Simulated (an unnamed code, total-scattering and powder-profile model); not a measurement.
**Sc₃BRu: G(r) from the structure**

Space group Pm-3m (no. 221), a = 4.5315 Å.

```csv
site,atom,x,y,z
1a,Ru,0,0,0
3c,Sc,1/2,1/2,0
1b,B,1/2,1/2,1/2
```

A made-up structure: cell and coordinates come from a PBE relaxation of a made-up starting structure.

G(r) = 4πr[ρ(r) − ρ₀] is calculated in real space: each pair gives a Gaussian of variance (Ui + Uj)(1 − δ₂/r² + Qbroad²r²) and weight bi bj/⟨b⟩², damped by exp(−(Qdamp r)²/2) and cut at Qmax. Settings: neutron weights (absorption by B left out), Uiso Ru 0.0081, Sc 0.0111, B 0.0116 Å², Qmax 25 Å⁻¹, Qdamp 0.02 Å⁻¹, Qbroad 0.01 Å⁻¹, δ₂ 0 Å², r up to 10.0 Å.

Q: Where are the maxima of G(r), and which pairs make the first ones?

| maximum (Å) | G (Å⁻²) | heaviest pairs near it |
| --- | --- | --- |
| 2.26 | 0.4 | Sc–B 2.266 Å, 2 per Sc on average |
| 3.20 | 7.9 | Sc–Sc 3.204 Å, 8 per Sc on average; Ru–Sc 3.204 Å, 12 per Ru on average |

Weights bi bj/⟨b⟩² an atom pair: Ru–Ru 0.51, Ru–Sc 0.89, Ru–B 0.38, Sc–Sc 1.56, Sc–B 0.67, B–B 0.29.

Maxima of clear prominence from the shortest distance on, r in Å (G in Å⁻²): 2.26 (0.4), 3.20 (7.9), 4.53 (0.9), 5.07 (0.0), 5.55 (7.9), 6.41 (1.3), 7.16 (4.4), 8.47 (9.6), 9.59 (4.5).

```text
 0.90  -0.61   1.00  -0.68   1.10  -0.74   1.20  -0.81
 1.30  -0.88   1.40  -0.94   1.50  -1.01   1.60  -1.08
 1.70  -1.15   1.80  -1.20   1.90  -1.18   2.00  -0.95
 2.10  -0.39   2.20   0.23   2.30   0.28   2.40  -0.35
 2.50  -1.12   2.60  -1.59   2.70  -1.77   2.80  -1.67
 2.90  -0.83   3.00   1.72   3.10   5.70   3.20   7.92
 3.30   5.88   3.40   1.76   3.50  -1.08   3.60  -2.11
 3.70  -2.21   3.80  -1.95   3.90  -1.75   4.00  -1.92
 4.10  -2.30   4.20  -2.38   4.30  -1.73   4.40  -0.33
 4.50   0.81   4.60   0.45   4.70  -0.95   4.80  -1.78
 4.90  -1.29   5.00  -0.28   5.10  -0.05   5.20  -0.58
 5.30   0.09   5.40   3.46   5.50   7.28   5.60   7.16
 5.70   2.95   5.80  -1.26   5.90  -3.30   6.00  -3.81
 6.10  -3.46   6.20  -2.13   6.30  -0.01   6.40   1.32
 6.50   0.64   6.60  -0.72   6.70  -1.12   6.80  -0.89
 6.90  -0.43   7.00   1.27   7.10   3.77   7.20   4.05
 7.30   1.36   7.40  -1.51   7.50  -2.82   7.60  -3.10
 7.70  -2.74   7.80  -2.09   7.90  -2.00   8.00  -2.40
 8.10  -2.32   8.20  -0.83   8.30   3.04   8.40   8.07
 8.50   9.36   8.60   4.85   8.70  -1.03   8.80  -4.15
 8.90  -4.59   9.00  -3.91   9.10  -3.15   9.20  -2.37
 9.30  -1.20   9.40   0.63   9.50   3.15   9.60   4.47
 9.70   2.61   9.80  -0.69   9.90  -2.12  10.00  -0.90
```
(pairs of r in Å and G in Å⁻²)

Run time: 3.7 s on 4 threads of Arm Neoverse V2, shared host (unnamed code, cell relaxation, PBE, Sc3BRu, 5 atoms, k-mesh 6×6×6, cutoff 420 eV).

[Logs are printed without paths, hosts, clocks, repeated set-up lines and the standing remarks that a program may print on its own settings, such as how far it seeks lower states.]

[A formula made up here can match a known compound.]
